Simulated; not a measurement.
# Calculated records

```cif
data_hf2co2
_symmetry_space_group_name_H-M 'P 1'
_symmetry_Int_Tables_number 1
_cell_length_a 3.2558
_cell_length_b 3.2558
_cell_length_c 22.5932
_cell_angle_alpha 90.000
_cell_angle_beta 90.000
_cell_angle_gamma 120.000
_cell_volume 207.41
loop_
_atom_site_label
_atom_site_type_symbol
_atom_site_fract_x
_atom_site_fract_y
_atom_site_fract_z
_atom_site_occupancy
O1 O 0.33333 0.66667 0.39835 1
Hf2 Hf 0.66667 0.33333 0.43911 1
C3 C 0.00000 0.00000 0.50000 1
Hf4 Hf 0.33333 0.66667 0.56089 1
O5 O 0.66667 0.33333 0.60165 1
_calc_subject 'Hf2CO2 MXene monolayer in a perpendicular field'
_calc_method 'plane-wave DFT, r2SCAN-D4, built-in PAW (and 10 further levels or steps)'
_calc_program 'unnamed code'
_calc_settings_of_one_run 'cutoff 500 eV, 18×18×1 k-mesh, smearing width 0.02585 eV, 1 layers, stack Hf2CO2 MXene monolayer'
_calc_cost '18 runs, 5.7 min in all on 4 threads of Intel Xeon Platinum 8488C (Sapphire Rapids), shared host (the runs of this entry)'
_calc_notes 'The program’s warnings: xc potential rough in thin density. Across the functionals the thickness runs from 5.37 to 5.51 Å; those runs use a coarser k-mesh, so they are to be compared with each other. Semilocal functionals give gaps that are too small, and excitons are not included. Spin-orbit coupling is left out, which matters for the bands of elements this heavy. The MXene’s terminations sit over the metal atoms of its far layer; the site over carbon or nitrogen, which some compounds prefer, was not run.'
_calc_gap_without_field '1.27 eV'
_calc_ionisation_energy_upper_face '5.43 eV'
_calc_electron_affinity_upper_face '4.15 eV'
_calc_equivalent_conductor_thickness_atoms_held '5.43 Å'
_calc_equivalent_conductor_thickness_atoms_relaxed '6.14 Å'
_calc_equivalent_conductor_thickness_lda '5.51 Å'
_calc_equivalent_conductor_thickness_pbe '5.51 Å'
_calc_equivalent_conductor_thickness_r2scan '5.42 Å'
_calc_equivalent_conductor_thickness_hse06 '5.37 Å'
```

[Logs are printed without paths, hosts, clocks, repeated set-up lines and the standing remarks that a program may print on its own settings, such as how far it seeks lower states.]

[Hosts, paths, dates, database ids (printed as entryN), source tags and the programs' standing remarks are cut or masked in the printed files.]

[Maps of the electrostatic potential energy from the program leave out the sawtooth potential of an applied field or a dipole correction, so their vacuum need not be flat; planar profiles and work functions include it.]
